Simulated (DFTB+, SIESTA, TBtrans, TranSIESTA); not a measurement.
**Transport through phenylene between two C chains**

Which level of theory is enough for the transmission of phenylene between two C chains? The current runs along the third cell vector; the first and last atoms are layers of the leads.

Main program and level: SIESTA 5.4.2, TranSIESTA 5.4.2, TBtrans 5.4.2, DFTB+ 25.1 with libNEGF and DFTB+ 25.1; PBE, numerical atomic orbitals (DZP), PseudoDojo norm-conserving files converted to PSML; other levels are named step by step, in the first sound run; inputs show where later runs differ.

### Step 1. Set-up

The cell holds 26 atoms: 22 C and 4 H. Its edges and angles: a = 10.798 Å, b = 9.000 Å, c = 24.910 Å, α = 90.0°, β = 90.0°, γ = 90.0°. Regions: left electrode layer, 6 atoms (6 C); scattering region, 14 atoms (10 C and 4 H); right electrode layer, 6 atoms (6 C). Vacuum lies along a and b. The structure's axis is c.

Structure file:

```xyz
26
Lattice="10.7982 0.0000 0.0000 0.0000 9.0000 0.0000 0.0000 0.0000 24.9097" Properties=species:S:1:pos:R:3
C     5.3991    4.5000    0.6400
C     5.3991    4.5000    1.9200
C     5.3991    4.5000    3.2000
C     5.3991    4.5000    4.4800
C     5.3991    4.5000    5.7600
C     5.3991    4.5000    7.0400
C     5.3991    4.5000    8.3200
C     5.3991    4.5000    9.6000
C     5.3991    4.5000   11.0600
H     7.5482    4.5000   11.2140
H     3.2500    4.5000   11.2140
C     6.6070    4.5000   11.7574
C     4.1911    4.5000   11.7574
C     6.6070    4.5000   13.1522
C     4.1911    4.5000   13.1522
H     7.5482    4.5000   13.6956
H     3.2500    4.5000   13.6956
C     5.3991    4.5000   13.8497
C     5.3991    4.5000   15.3097
C     5.3991    4.5000   16.5897
C     5.3991    4.5000   17.8697
C     5.3991    4.5000   19.1497
C     5.3991    4.5000   20.4297
C     5.3991    4.5000   21.7097
C     5.3991    4.5000   22.9897
C     5.3991    4.5000   24.2697
```

### Step 2. Bulk run of the lead

First the electrode alone: a periodic run of one principal layer, saved for the self-energies. Its Fermi level is the reference for all that follows.

Input file ELEC.fdf:

```
SystemLabel ELEC
NumberOfAtoms 6
NumberOfSpecies 2
%block ChemicalSpeciesLabel
  1 6 C
  2 1 H
%endblock ChemicalSpeciesLabel
LatticeConstant 1.0 Ang
%block LatticeVectors
  10.798181 0.000000 0.000000
  0.000000 9.000000 0.000000
  0.000000 0.000000 7.680000
%endblock LatticeVectors
AtomicCoordinatesFormat Ang
%block AtomicCoordinatesAndAtomicSpecies
  5.399090 4.500000 0.640000 1
  5.399090 4.500000 1.920000 1
  5.399090 4.500000 3.200000 1
  5.399090 4.500000 4.480000 1
  5.399090 4.500000 5.760000 1
  5.399090 4.500000 7.040000 1
%endblock AtomicCoordinatesAndAtomicSpecies
XC.Functional GGA
XC.Authors PBE
PAO.BasisSize DZP
PAO.EnergyShift 0.01 Ry
PAO.SplitNorm 0.15
Mesh.Cutoff 250 Ry
ElectronicTemperature 300 K
Spin non-polarized
MaxSCFIterations 200
SCF.MustConverge true
SCF.DM.Tolerance 0.0001
SCF.H.Tolerance 0.001 eV
SCF.Mixer.Method Pulay
SCF.Mixer.Weight 0.1
SCF.Mixer.History 10
WriteMullikenPop 1
%block kgrid.MonkhorstPack
  1 0 0 0.0
  0 1 0 0.0
  0 0 40 0.0
%endblock kgrid.MonkhorstPack
Diag.ParallelOverK true
TS.HS.Save true
```

Command:

```console
OMP_NUM_THREADS=1 siesta ELEC.fdf > dzp.lead.out
```

The program printed:

```text
[set-up: chosen lines alone; mixer, timer, moment and ruler lines and repeats of a warning are left out throughout]
                           *  WELCOME TO SIESTA  *
reinit: Reading from file ELEC.fdf
reinit: System Label: ELEC
%block PAO.Basis                 # Define Basis set
# WARNING: This information might be incomplete!
C                     2                    # Species label, number of l-shells
 n=2   0   2                         # n, l, Nzeta
   4.484      3.048
   1.000      1.000
 n=2   1   2 P   1                   # n, l, Nzeta, Polarization, NzetaPol
   5.436      3.692
   1.000      1.000
H                     1                    # Species label, number of l-shells
 n=1   0   2 P   1                   # n, l, Nzeta, Polarization, NzetaPol
   5.233      3.529
   1.000      1.000
%endblock PAO.Basis
siesta: System type = chain
initatomlists: Number of atoms, orbitals, and projectors:      6    78    48
redata: Spin configuration                          = none
redata: Mesh Cutoff                                 =   250.0000 Ry
redata: Max. number of SCF Iter                     =      200
Total number of electrons:    24.000000
siesta: k-grid: Number of k-points = 21
Attempting to read DM from file... Failed...
InitMesh: MESH = 108 x 90 x 80 = 777600
InitMesh: Mesh cutoff (required, used) =   250.000   276.377 Ry
[...]
iscf     Eharris(eV)        E_KS(eV)     FreeEng(eV)     dDmax    Ef(eV) dHmax(eV)
   scf:    1     -981.217886     -973.692770     -973.696455  1.930710 -6.344986  3.820143
   scf:    2     -973.997893     -973.847388     -973.851072  0.010753 -6.102752  3.246812
   scf:    3     -974.534900     -974.262691     -974.266371  0.067555 -4.767566  0.082164
   scf:    4     -974.115975     -974.200454     -974.204136  0.031359 -5.421433  1.284391
   scf:    5     -974.304513     -974.263118     -974.266798  0.028376 -4.843930  0.020215
mix: Pulay -- inversion failed, > SVD [rank/size] 2 / 4
   scf:    6     -974.263139     -974.263131     -974.266812  0.000473 -4.834345  0.000456
   scf:    7     -974.263131     -974.263131     -974.266812  0.000014 -4.834389  0.000464
SCF Convergence by DM+H criterion
max |DM_out - DM_in|         :     0.0000137888
max |H_out - H_in|      (eV) :     0.0004644412
SCF cycle converged after 7 iterations
[...]
siesta: E_KS(eV) =             -974.2631
[...]
Max    0.004761    constrained
[...]
siesta: Final energy (eV):
siesta:  Band Struct. =    -314.585873
siesta:       Kinetic =     656.701536
siesta:       Hartree =    1385.993059
siesta:         Edftu =       0.000000
siesta:       Eso     =       0.000000
siesta:    Ext. field =       0.000000
siesta:         Exch. =    -314.770103
siesta:         Corr. =     -28.551767
siesta:     Bulk bias =       0.000000
siesta:   Exch.-corr. =    -343.321870
siesta:  Ion-electron =   -3369.715807
siesta:       Ion-ion =     696.079951
siesta:       Ekinion =       0.000000
siesta: D3 dispersion =       0.000000
siesta:         Total =    -974.263131
siesta:         Fermi =      -4.834389
[...]
WARNING: BASIS_ENTHALPY and BASIS_HARRIS_ENTHALPY files are deprecated. They will be removed in future releases.
[...]
Mulliken Atomic Populations:
Atom #   charge [q] valence [e]  Species
     1     0.000025    3.999975  C
     2    -0.000050    4.000050  C
     3     0.000025    3.999975  C
     4     0.000025    3.999975  C
     5    -0.000050    4.000050  C
     6     0.000025    3.999975  C
--------------------
 Total    -0.000000
[...]
InitMesh               1       0.013       0.013     0.29
[...]
Job completed
Job completed
```

Wall time 4.9 s (1 MPI rank of Intel Xeon 6975P-C (Granite Rapids), shared host); peak memory 0.27 GiB.

Numbers from this step:

| Property | Result |
| --- | --- |
| free energy | -974.2668 eV |
| Fermi energy | -4.834 eV |
| orbitals | 78 |
| largest coupling past the next principal layer | 0 eV |

SIESTA lists orbital radii in bohr. The longest on the lead's atoms, 5.44 bohr, is 2.88 Å, so two such orbitals overlap up to 5.75 Å; the nearest atoms of layers two apart are 8.96 Å apart. The projectors of the pseudopotentials let the Hamiltonian reach a little farther than the overlap.

A principal layer may touch only the next one. The stored Hamiltonian has no element past the next layer.

[end of part 1 of 4]

[Logs are printed without paths, hosts, clocks, repeated set-up lines and the standing remarks that a program may print on its own settings, such as how far it seeks lower states.]

[Hosts, paths, dates, database ids (printed as entryN), source tags and the programs' standing remarks are cut or masked in the printed files.]

[The hand estimate by Mott's formula is printed only where it lies within 25 % of the full integral.]
